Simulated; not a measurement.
# Minibands of MgBr2/SnSe2 superlattices, part 3 of 5

How do the layer thicknesses change the gap of MgBr2/SnSe2? The crystals are MgBr2 1T layers and SnSe2 1T layers, on a common net of side 3.835 Å (+0.1 % and -0.1 % against typed lattice constants near PBE's). Layer spacings come from each crystal relaxed along the normal on that net, and the joins take the mean spacing. The stacks are then relaxed. The first steps treat the bulk crystals alone.

PBE+D3(BJ) DFT, plane waves, PAW files (the session's first sound run).

So far, gap on path (eV): step 3 (band edges, strain 0.0013, crystal MgBr2 1T layers) 4.32; step 5 (band edges, strain -0.0013, crystal SnSe2 1T layers) 0.341.

### Step 7. Band edges of the superlattice, atomic layers of each crystal 12×6

This step: PBE DFT, plane waves, PAW files.

The band edges of this cell are searched, off the mesh as well. The next step's energy window follows from its gap.

File input.yaml:

```yaml
crystal:
  lattice:
    - [3.835, 0.0, 0.0]
    - [-1.9175, 3.3212074235, 0.0]
    - [0.0, 0.0, 37.0723275008]
  atoms:
    - { symbol: Br, position: [0.3333333333, 0.6666666667, 0.0019902375] }
    - { symbol: Mg, position: [0.0, 0.0, 0.0425251687] }
    - { symbol: Br, position: [0.6666666667, 0.3333333333, 0.0830829915] }
    - { symbol: Br, position: [0.3333333333, 0.6666666667, 0.1697608236] }
    - { symbol: Mg, position: [0.0, 0.0, 0.2103132767] }
    - { symbol: Br, position: [0.6666666667, 0.3333333333, 0.2508563996] }
    - { symbol: Br, position: [0.3333333333, 0.6666666667, 0.3370184685] }
    - { symbol: Mg, position: [0.0, 0.0, 0.3775615914] }
    - { symbol: Br, position: [0.6666666667, 0.3333333333, 0.4181140444] }
    - { symbol: Br, position: [0.3333333333, 0.6666666667, 0.5047918765] }
    - { symbol: Mg, position: [0.0, 0.0, 0.5453496994] }
    - { symbol: Br, position: [0.6666666667, 0.3333333333, 0.5858846306] }
    - { symbol: Se, position: [0.3333333333, 0.6666666667, 0.6706664495] }
    - { symbol: Sn, position: [0.0, 0.0, 0.7135829041] }
    - { symbol: Se, position: [0.6666666667, 0.3333333333, 0.7566019918] }
    - { symbol: Se, position: [0.3333333333, 0.6666666667, 0.8312728763] }
    - { symbol: Sn, position: [0.0, 0.0, 0.874291964] }
    - { symbol: Se, position: [0.6666666667, 0.3333333333, 0.9172084185] }
kpoints:
  mp_grid: { grid: [8, 8, 2] }
  band_path: { path: [VBM, CBM], npoints: 24 }
scf:
  occupations: { method: fixed }
  max_iter: 120
hamiltonian:
  xc: pbe
output:
  eigenvalues: true
  write_potential: true
  write_density: true
  volumetric_format: npy
  elf: true
```

The run is started by

```console
$ dft run input.yaml --threads 4 --pin off --max-ram 10240MiB --backend cpu --events-out ev --progress --plain --runs-dir out
```

Numbers of over 12 decimals in the logs are rounded to 6 here.

Log:

```text
[...]
Crystal: 18 atoms, lattice volume = 472.184 Å³
Basis set: ecut = 420 eV, 9183 PW (Γ)
Bands: 113, of which v1, the nominal top of the filled ones, is band 94 counted from 1 (93 counted from 0)
Symmetry: 12 space group operations
[...]
k-points: 20 of 128
[...]
SCF iter   1: F=—  HF=-63905.217428 eV  |F-HF|=—  |Δ(HF+E_count)|=         —  Δρ=9.39e-4  dr2=3.07e-2  ethr=1.77e-3  ⟨swp⟩=4.8  Hψ=7873  notcnv=0  defer=339
[...]
SCF iter   8: F=-63905.211176 eV  HF=-63905.211176 eV  |F-HF|=3.76e-8  |Δ(HF+E_count)|=   2.55e-7  Δρ=2.51e-6  dr2=3.84e-8  ethr=5.32e-11  ⟨swp⟩=16.2  Hψ=12777  notcnv=0
SCF 1 converged in 8 iterations: F = -63905.211176 eV  dr2 = 3.84e-8
[...]
SCF converged after 8 iterations
Free energy (F): -63905.211176 eV
[...]
Internal energy: -63905.211176 eV  (E = F + TS)
E sigma→0 (E₀):  -63905.211176 eV
Fermi energy:    5.429659 eV
[...]
--- Band table (eV; the first three rows and the last of 20) ---
  k-point 0: bands = [... 90 lower, 5.1941, 5.1941, 5.3284, 5.3284, 6.7764, 7.6217, 8.4271, 8.5711, ... 15 higher]
  k-point 1: bands = [... 90 lower, 5.1941, 5.1941, 5.3284, 5.3284, 6.7773, 7.6200, 8.4433, 8.5338, ... 15 higher]
  k-point 2: bands = [... 90 lower, 4.6151, 5.2461, 5.2465, 5.4297, 7.5069, 7.7303, 9.0689, 9.1443, ... 15 higher]
  k-point 19: bands = [... 90 lower, 4.0512, 4.2545, 4.8309, 4.9851, 6.8159, 7.4111, 9.9323, 10.0389, ... 15 higher]
```

Wall time 2.8 min (4 threads of Intel Xeon Platinum 8259CL at 2.50GHz (Skylake/Cascade Lake), shared host); peak memory 2.1 GiB; 11 min of CPU time.

Numbers from this step:

| Quantity | Value |
| --- | --- |
| free energy | -63905.2112 eV |
| gap on the k-mesh | 0.7032 eV |
| gap on path | 0.6998 eV, by band count; negative where bands overlap |
| edge places on path | 0, 0.6704 1/A along the path |

Electronic bands along the path, in eV, zero at the Fermi level (highest filled level under fixed occupations); v1 is the highest filled band, c1 the lowest empty one:

```tsv
point	v4	v3	v2	v1	c1	c2	c3	c4
VBM	-0.94	-0.19	-0.18	0.00	2.08	2.31	3.69	3.91
halfway	-0.98	-0.45	-0.44	-0.15	1.13	1.55	3.99	4.18
CBM	-1.11	-0.71	-0.60	-0.27	0.70	1.04	3.75	3.80
```

ELF in the ca plane at fractional y = 0.000, with atoms of Mg and Sn within 0.2 Å of it. It is the smooth field of the valence electrons, not physical close to the nuclei.

Ten even steps from '0' (0.00) to '9' (0.80), each cell a mean:
```
00144420000000000000444200000000000004443000
32013202321000012331122023210000123311220132
77410047775200146775100367752001367752002677
99731269998400279998412689985102689984125899
99731279999510389998412699996102799985126899
99731279998510379998412699996102799985126899
88621268887300258887311588874001588874114888
55200014543100024553000145531000245530001355
11034410110000000110344101100000001102441011
00142420000000000001434300000000000004334000
```
Columns run along c (16.0 Å, from fractional 0.00 to 0.43 of the cell), rows up along a (3.8 Å). Atoms in or near the plane, at fractional coordinates: Mg at (0.04, 0.00), Mg at (0.21, 0.00), Mg at (0.38, 0.00).

Electrostatic potential energy in the ca plane at fractional y = 0.000, with atoms of Mg and Sn within 0.2 Å of it. With pseudopotentials it is smooth inside the atoms' cores, unlike the true potential.

Values in eV, 6 rows by 16 columns, each cell a mean:
```
  4 -35  -7   9  11  10   7 -25 -18   8  11  11   8 -15 -28   6
  7   1   5   9  11  10   7   2   3   8  10  10   8   4   2   7
  6   8   7   6  10   9   5   8   7   5  10  10   6   7   8   5
  6   7   7   7  10   9   6   7   7   6  10  10   6   7   7   6
  6  -5   3   9  11  10   7  -3  -1   8  10  11   8   0  -4   7
  3 -45 -12   9  11  10   6 -34 -25   8  11  11   8 -21 -37   5
```
Columns run along c (16.0 Å, from fractional 0.00 to 0.43 of the cell; values clipped at the 3rd and 97th percentile), rows up along a (3.8 Å). Atoms in or near the plane, at fractional coordinates: Mg at (0.04, 0.00), Mg at (0.21, 0.00), Mg at (0.38, 0.00).

Valence density in the ca plane at fractional y = 0.000, with atoms of Mg and Sn within 0.2 Å of it. It is the smooth field of the valence electrons, not physical close to the nuclei.

Values in e/Å³, 6 rows by 16 columns, each cell a mean:
```
 0  0  6  1  0  0  0  0  3  4  0  0  0  0  3  4
 0  0  0  0  0  0  0  0  0  0  0  0  0  0  0  0
 0  0  0  0  0  0  0  0  0  0  0  0  0  0  0  0
 0  0  0  0  0  0  0  0  0  0  0  0  0  0  0  0
 0  0  0  0  0  0  0  0  1  1  0  0  0  0  1  1
 0  0 10  2  0  0  0  0  5  6  0  0  0  0  5  5
```
Columns run along c (16.0 Å, from fractional 0.48 to 0.91 of the cell), rows up along a (3.8 Å). Atoms in or near the plane, at fractional coordinates: Mg at (0.55, 0.00), Sn at (0.71, 0.00), Sn at (0.87, 0.00).

The searched edges give 0.700 eV, against 0.703 eV on the mesh.

### Step 8. Minibands and complex bands along the stacking, atomic layers of each crystal 12×6, gap between the searched band edges 0.69982 eV

This step: PBE DFT, plane waves, PAW files; complex bands by layer matching along the plane's normal.

The whole cell is now the period, so open channels are minibands and Im kz is the decay through the stack.

input.yaml: that of step 7 with these lines changed.

```diff
@@ -26,3 +26,2 @@
   mp_grid: { grid: [8, 8, 2] }
-  band_path: { path: [VBM, CBM], npoints: 24 }
 scf:
@@ -34,5 +33,6 @@
   eigenvalues: true
-  write_potential: true
-  write_density: true
-  volumetric_format: npy
-  elf: true
+  transmission:
+    leads: [[0, 0]]
+    kpoints: [[0.0, 0.0], [0.0, -0.5]]
+    e_range: [-1.5, 2.2]
+    de: 0.05
```

Log:

```text
[...]
Crystal: 18 atoms, lattice volume = 472.184 Å³
Basis set: ecut = 420 eV, 9183 PW (Γ)
Bands: 113, of which v1, the nominal top of the filled ones, is band 94 counted from 1 (93 counted from 0)
Symmetry: 12 space group operations
[...]
k-points: 20 of 128
[...]
SCF iter   1: F=—  HF=-63905.217428 eV  |F-HF|=—  |Δ(HF+E_count)|=         —  Δρ=9.39e-4  dr2=3.07e-2  ethr=1.77e-3  ⟨swp⟩=4.8  Hψ=7873  notcnv=0  defer=339
[...]
SCF iter   8: F=-63905.211176 eV  HF=-63905.211176 eV  |F-HF|=3.76e-8  |Δ(HF+E_count)|=   2.55e-7  Δρ=2.51e-6  dr2=3.84e-8  ethr=5.32e-11  ⟨swp⟩=16.2  Hψ=12777  notcnv=0
SCF 1 converged in 8 iterations: F = -63905.211176 eV  dr2 = 3.84e-8
[...]
transmission: 59 of 118 steps passed
transmission: 118 of 118 steps passed
SCF converged after 8 iterations
Free energy (F): -63905.211176 eV
[...]
Internal energy: -63905.211176 eV  (E = F + TS)
E sigma→0 (E₀):  -63905.211176 eV
Fermi energy:    5.429659 eV
[...]
--- Band table (eV; the first three rows and the last of 20) ---
  k-point 0: bands = [... 90 lower, 5.1941, 5.1941, 5.3284, 5.3284, 6.7764, 7.6217, 8.4271, 8.5711, ... 15 higher]
  k-point 1: bands = [... 90 lower, 5.1941, 5.1941, 5.3284, 5.3284, 6.7773, 7.6200, 8.4433, 8.5338, ... 15 higher]
  k-point 2: bands = [... 90 lower, 4.6151, 5.2461, 5.2465, 5.4297, 7.5069, 7.7303, 9.0689, 9.1443, ... 15 higher]
  k-point 19: bands = [... 90 lower, 4.0512, 4.2545, 4.8309, 4.9851, 6.8159, 7.4111, 9.9323, 10.0389, ... 15 higher]
--- Transmission ---
  basis      : 109 plane waves across, 59 finite elements along
  points     : 2, as listed
  energies   : 75 from -1.500000 to 2.200000 eV about the Fermi level, 0.050000 eV apart; the leads are filled to 0.351621 eV, and channels, transmission and decay are at 0.350000 eV
  crystal 0  : Br8Mg4Se4Sn2, at the sites [0, 0], period 37.0723 Å: whole cells are its period
    offset         : up to 0.0000 Å between an atom of the period and one for which it stands
    channels       : 0.000000e0 a spin
    conductance    : none, the energies end too early or step too widely for 300 K: set another output.transmission.e_range or a lower de, or, where they end at an eighth of basis.ecutwfc, a higher one
    slowest decay  : 0.2096 /Å at (0.0000, 0.0000)
```

Run time: 44 s. Hardware: 4 threads; peak memory 1.8 GiB.

Numbers from this step:

| Item | Value |
| --- | --- |
| decay constant at the filling level, zone centre | 0.2096 Å⁻¹ |
| decay constant at the filling level, slowest listed point | 0.2096 Å⁻¹ |

Lower lead, k parallel (0, 0); values up to 0.4861 1/Å, a degenerate pair printed once or twice; energies at which all values exceed this have no row. Table of Im kz of the slowest decaying states by energy, zero at the highest filled level on the SCF mesh:

```tsv
energy (eV)	Im kz of the slowest decaying states (Å⁻¹)
-1.50	-
-1.35	-
-1.25	0.0614
-1.10	0.101
-1.00	0.116
-0.85	0.131
-0.75	0.135
-0.60	0.133
-0.50	0.118
-0.35	0.129
-0.20	0.166
-0.10	0.179
0.00	0.189
0.05	0.194
0.15	0.201
0.30	0.208
0.40	0.211
0.55	0.213
0.65	0.213
0.80	0.211
0.90	0.207
1.05	0.197
1.20	0.177
1.30	0.145
1.45	0.162
1.55	0.176
1.70	0.183
1.80	0.181
1.95	0.172
2.05	0.158
2.20	0.0810
```

Lower lead, k parallel (0, -0.5); values up to 0.4861 1/Å, a degenerate pair printed once or twice; energies at which all values exceed this have no row. Table of Im kz of the slowest decaying states by energy, zero at the highest filled level on the SCF mesh:

```tsv
energy (eV)	decay 1 (Å⁻¹)	decay 2 (Å⁻¹)	decay 3 (Å⁻¹)
-1.50	0.240	0.360	-
-1.40	0.248	0.383	-
-1.30	0.252	0.401	-
-1.20	0.249	0.415	-
-1.10	0.197	0.249	0.425
-1.00	0.259	0.261	0.431
-0.90	0.258	0.280	0.433
-0.80	0.247	0.293	0.430
-0.70	0.183	0.302	0.416
-0.60	0.263	0.280	0.310
-0.50	0.285	0.315	0.417
-0.40	0.300	0.320	0.428
-0.30	0.310	0.323	0.408
-0.20	0.319	0.325	0.442
-0.10	0.326	0.478	-
0.00	0.327	0.329	-
0.10	0.325	0.333	-
0.20	0.322	0.336	-
0.30	0.318	0.338	-
0.40	0.311	0.339	-
0.50	0.300	0.339	-
0.60	0.281	0.338	-
0.70	0.185	0.336	-
0.80	0.274	0.332	-
0.90	0.287	0.324	-
1.00	0.282	0.309	-
1.10	0.302	-	-
1.20	0.318	-	-
1.30	0.326	-	-
1.40	0.331	-	-
1.50	0.334	-	-
1.60	0.336	-	-
1.70	0.337	-	-
1.80	0.337	-	-
1.90	0.337	-	-
2.00	0.335	-	-
2.10	0.334	-	-
2.20	0.331	-	-
```

At +0.35 eV, the grid energy nearest the filling level (the middle of the gap on the SCF mesh), the slowest state at the listed wavevectors decays with κ = 0.210 Å⁻¹, its amplitude falling by e over 4.8 Å.

### Step 9. Relaxing the interfaces, stack MgBr2 3 / SnSe2 12, atomic layers of each crystal 3×12

This step: PBE+D3(BJ) DFT, plane waves, PAW files.

System of this step: MgBr2 (3) / SnSe2 (12). The cell holds 15 atoms: 2 Br, 1 Mg, 8 Se and 4 Sn. Cell: a = 3.835 Å, b = 3.835 Å, c = 30.319 Å, α = 90.0°, β = 90.0°, γ = 120.0°. Regions: 0: MgBr2, 3 atoms (2 Br and 1 Mg); 1: SnSe2, 12 atoms (8 Se and 4 Sn). The structure's axis is c.

The stack is relaxed at a fixed cell, since the spacings at the joins were only estimated. The total length stays as laid.

File input.yaml:

```yaml
crystal:
  lattice:
    - [3.835, 0.0, 0.0]
    - [-1.9175, 3.3212074235, 0.0]
    - [0.0, 0.0, 30.3186039776]
  atoms:
    - { symbol: Br, position: [0.3333333333, 0.6666666667, 0.0] }
    - { symbol: Mg, position: [0.0, 0.0, 0.0496608674] }
    - { symbol: Br, position: [0.6666666667, 0.3333333333, 0.0993217348] }
    - { symbol: Se, position: [0.3333333333, 0.6666666667, 0.1994665178] }
    - { symbol: Sn, position: [0.0, 0.0, 0.2520992667] }
    - { symbol: Se, position: [0.6666666667, 0.3333333333, 0.3047320156] }
    - { symbol: Se, position: [0.3333333333, 0.6666666667, 0.3978409182] }
    - { symbol: Sn, position: [0.0, 0.0, 0.4504736672] }
    - { symbol: Se, position: [0.6666666667, 0.3333333333, 0.5031064161] }
    - { symbol: Se, position: [0.3333333333, 0.6666666667, 0.5962153187] }
    - { symbol: Sn, position: [0.0, 0.0, 0.6488480676] }
    - { symbol: Se, position: [0.6666666667, 0.3333333333, 0.7014808165] }
    - { symbol: Se, position: [0.3333333333, 0.6666666667, 0.7945897191] }
    - { symbol: Sn, position: [0.0, 0.0, 0.8472224681] }
    - { symbol: Se, position: [0.6666666667, 0.3333333333, 0.899855217] }
kpoints:
  mp_grid: { grid: [8, 8, 2] }
scf:
  occupations: { method: fixed }
  max_iter: 120
hamiltonian:
  xc: pbe
  dispersion: d3bj
output:
  eigenvalues: false
  forces: true
relax:
  f_tol: 0.02
  max_steps: 40
```

Log:

```text
[...]
Crystal: 15 atoms, lattice volume = 386.163 Å³
Basis set: ecut = 420 eV, 7529 PW (Γ), exchange–correlation on 54×54×432 points (8 copies of the dense FFT grid, shifted against one another)
Bands: 125, of which v1, the nominal top of the filled ones, is band 104 counted from 1 (103 counted from 0)
Symmetry: 12 space group operations
[...]
k-points: 20 of 128
[...]
SCF iter   1: F=—  HF=-75353.061837 eV  |F-HF|=—  |Δ(HF+E_count)|=         —  Δρ=1.41e-3  dr2=2.39e-2  ethr=1.77e-3  ⟨swp⟩=4.9  Hψ=7452  notcnv=0  defer=359
[...]
SCF iter   7: F=-75353.055124 eV  HF=-75353.055123 eV  |F-HF|=1.52e-6  |Δ(HF+E_count)|=   2.21e-7  Δρ=2.34e-5  dr2=2.79e-6  ethr=4.81e-9  ⟨swp⟩=3.2  Hψ=8968  notcnv=0
SCF 1 converged in 7 iterations: F = -75353.055124 eV  dr2 = 2.79e-6
[...]
relax step   1: F+E_penalty+E_count = -75353.05512437 eV  Δ(F+E_penalty+E_count) = +0.000e0 eV  max|allowed force component| = 8.034e-2 eV/Å  Δτ_max = 0.0000 Å  (7 SCF iters, dr2 threshold 1.00e-5 eV, accepted)
[...]
SCF iter   9: F=-75353.041082 eV  HF=-75353.041082 eV  |F-HF|=9.07e-8  |Δ(HF+E_count)|=   4.78e-7  Δρ=4.67e-6  dr2=1.25e-7  ethr=1.94e-10  ⟨swp⟩=5.0  Hψ=9312  notcnv=0
SCF 2 converged in 9 iterations: F = -75353.041082 eV  dr2 = 1.25e-7
relax step   2: F+E_penalty+E_count = -75353.04108227 eV  Δ(F+E_penalty+E_count) = +1.404e-2 eV  max|allowed force component| = 1.718e-1 eV/Å  Δτ_max = 0.1948 Å  (9 SCF iters, dr2 threshold 4.03e-7 eV, rejected (line search))
SCF iter   1: F=—  HF=-75353.095350 eV  |F-HF|=—  |Δ(HF+E_count)|=         —  Δρ=6.92e-3  dr2=1.60e-1  ethr=8.11e-4  ⟨swp⟩=3.4  Hψ=5109  notcnv=0  defer=358
[...]
SCF iter   9: F=-75353.058097 eV  HF=-75353.058097 eV  |F-HF|=2.70e-8  |Δ(HF+E_count)|=   3.53e-7  Δρ=2.49e-6  dr2=3.55e-8  ethr=4.81e-11  ⟨swp⟩=3.2  Hψ=9896  notcnv=0
SCF 3 converged in 9 iterations: F = -75353.058097 eV  dr2 = 3.55e-8
relax step   3: F+E_penalty+E_count = -75353.05809679 eV  Δ(F+E_penalty+E_count) = -2.972e-3 eV  max|allowed force component| = 3.098e-2 eV/Å  Δτ_max = 0.0948 Å  (9 SCF iters, accepted)
[...]
relax step   4: F+E_penalty+E_count = -75353.05957549 eV  Δ(F+E_penalty+E_count) = -1.479e-3 eV  max|allowed force component| = 3.978e-2 eV/Å  Δτ_max = 0.0266 Å  (7 SCF iters, accepted)
SCF iter   1: F=—  HF=-75353.060535 eV  |F-HF|=—  |Δ(HF+E_count)|=         —  Δρ=9.85e-4  dr2=3.05e-3  ethr=1.47e-5  ⟨swp⟩=4.0  Hψ=4457  notcnv=0  defer=380
[...]
SCF iter   7: F=-75353.059912 eV  HF=-75353.059912 eV  |F-HF|=2.41e-8  |Δ(HF+E_count)|=   3.72e-8  Δρ=2.38e-6  dr2=2.85e-8  ethr=4.81e-11  ⟨swp⟩=3.7  Hψ=9806  notcnv=0
SCF 5 converged in 7 iterations: F = -75353.059912 eV  dr2 = 2.85e-8
relax step   5: F+E_penalty+E_count = -75353.05991176 eV  Δ(F+E_penalty+E_count) = -3.363e-4 eV  max|allowed force component| = 1.108e-2 eV/Å  Δτ_max = 0.0145 Å  (7 SCF iters, accepted)
SCF converged after 7 iterations
Free energy (F): -75353.059912 eV
[...]
Internal energy: -75353.059912 eV  (E = F + TS)
E sigma→0 (E₀):  -75353.059912 eV
Fermi energy:    7.466197 eV
[...]
--- Forces (eV/Å), atoms counted from 1 ---
  atom   1  Br     0.00000000     0.00000000    -0.00093411
  atom   2  Mg     0.00000000     0.00000000     0.00000000
  atom   3  Br    -0.00000000    -0.00000000     0.00093411
  atom   4  Se    -0.00000000     0.00000000     0.00472782
  atom   5  Sn     0.00000000    -0.00000000    -0.01108160
  atom   6  Se     0.00000000    -0.00000000     0.00243875
  atom   7  Se    -0.00000000     0.00000000    -0.00051449
  atom   8  Sn    -0.00000000    -0.00000000    -0.00137572
  atom   9  Se     0.00000000    -0.00000000     0.00406155
  atom  10  Se     0.00000000     0.00000000    -0.00406155
  atom  11  Sn     0.00000000     0.00000000     0.00137572
  atom  12  Se     0.00000000    -0.00000000     0.00051449
  atom  13  Se     0.00000000     0.00000000    -0.00243875
  atom  14  Sn    -0.00000000     0.00000000     0.01108160
  atom  15  Se     0.00000000    -0.00000000    -0.00472782
  max |Σ_I F_I| component: 9.25e-18 eV/Å
--- Relaxed structure (5 steps of the walk, 4 accepted, 0 SCFs on fresh bases) ---
  F+E_penalty+E_count = -75353.05991176 eV   max|allowed force component| = 1.108e-2 eV/Å
  atoms:
    - { symbol: Br, position: [0.333333, 0.666667, 0.000143573] }
    - { symbol: Mg, position: [0, 0, 0.049661] }
    - { symbol: Br, position: [0.666667, 0.333333, 0.099178] }
    - { symbol: Se, position: [0.333333, 0.666667, 0.202216] }
    - { symbol: Sn, position: [2.2823491951821913e-18, 0, 0.254700] }
    - { symbol: Se, position: [0.666667, 0.333333, 0.307266] }
    - { symbol: Se, position: [0.333333, 0.666667, 0.398538] }
    - { symbol: Sn, position: [5.417952280564684e-19, 0, 0.451091] }
    - { symbol: Se, position: [0.666667, 0.333333, 0.503628] }
    - { symbol: Se, position: [0.333333, 0.666667, 0.595694] }
    - { symbol: Sn, position: [-5.417952280564677e-19, 0, 0.648231] }
    - { symbol: Se, position: [0.666667, 0.333333, 0.700784] }
    - { symbol: Se, position: [0.333333, 0.666667, 0.792055] }
    - { symbol: Sn, position: [-2.282349195182192e-18, 0, 0.844622] }
    - { symbol: Se, position: [0.666667, 0.333333, 0.897106] }
[...]
```

Run time: 54 s. Hardware: 4 threads; peak memory 1.7 GiB.

Relaxation path:

```tsv
step	energy less that of the first step (eV)	largest force component (eV/Å)
1	0.0000	0.0803
2	0.0140	0.1718
3	-0.0030	0.0310
4	-0.0045	0.0398
5	-0.0048	0.0111
```

Relaxation step 2 was tried and not accepted.

Forces are held to the 12 operations that the run works with; a distortion that breaks them can't arise in this run.

The atoms that moved most (Å):

```tsv
atom	dx	dy	dz	length
Se15	0.000	0.000	-0.083	0.083
Se4	0.000	0.000	0.083	0.083
Sn14	0.000	0.000	-0.079	0.079
Sn5	0.000	0.000	0.079	0.079
Se6	0.000	0.000	0.077	0.077
Se13	0.000	0.000	-0.077	0.077
Se7	0.000	0.000	0.021	0.021
Se12	0.000	0.000	-0.021	0.021
```

Final coordinates:

```cif
data_structure
_symmetry_space_group_name_H-M 'P 1'
_symmetry_Int_Tables_number 1
_cell_length_a 3.8350
_cell_length_b 3.8350
_cell_length_c 30.3186
_cell_angle_alpha 90.000
_cell_angle_beta 90.000
_cell_angle_gamma 120.000
_cell_volume 386.16
loop_
_atom_site_label
_atom_site_type_symbol
_atom_site_fract_x
_atom_site_fract_y
_atom_site_fract_z
_atom_site_occupancy
Br1 Br 0.33333 0.66667 0.00014 1
Mg2 Mg 0.00000 0.00000 0.04966 1
Br3 Br 0.66667 0.33333 0.09918 1
Se4 Se 0.33333 0.66667 0.20222 1
Sn5 Sn 0.00000 0.00000 0.25470 1
Se6 Se 0.66667 0.33333 0.30727 1
Se7 Se 0.33333 0.66667 0.39854 1
Sn8 Sn 0.00000 0.00000 0.45109 1
Se9 Se 0.66667 0.33333 0.50363 1
Se10 Se 0.33333 0.66667 0.59569 1
Sn11 Sn 0.00000 0.00000 0.64823 1
Se12 Se 0.66667 0.33333 0.70078 1
Se13 Se 0.33333 0.66667 0.79206 1
Sn14 Sn 0.00000 0.00000 0.84462 1
Se15 Se 0.66667 0.33333 0.89711 1
```

This step gave:

```yaml
free_energy: -75353.0599 eV
fermi_energy: 7.466 eV
```

The largest force component on a free atom ends at 0.011 eV/Å.

(Continued in part 4 of 5.)

[Logs are printed without paths, hosts, clocks, repeated set-up lines and the standing remarks that a program may print on its own settings, such as how far it seeks lower states.]

[Hosts, paths, dates, database ids (printed as entryN), source tags and the programs' standing remarks are cut or masked in the printed files.]
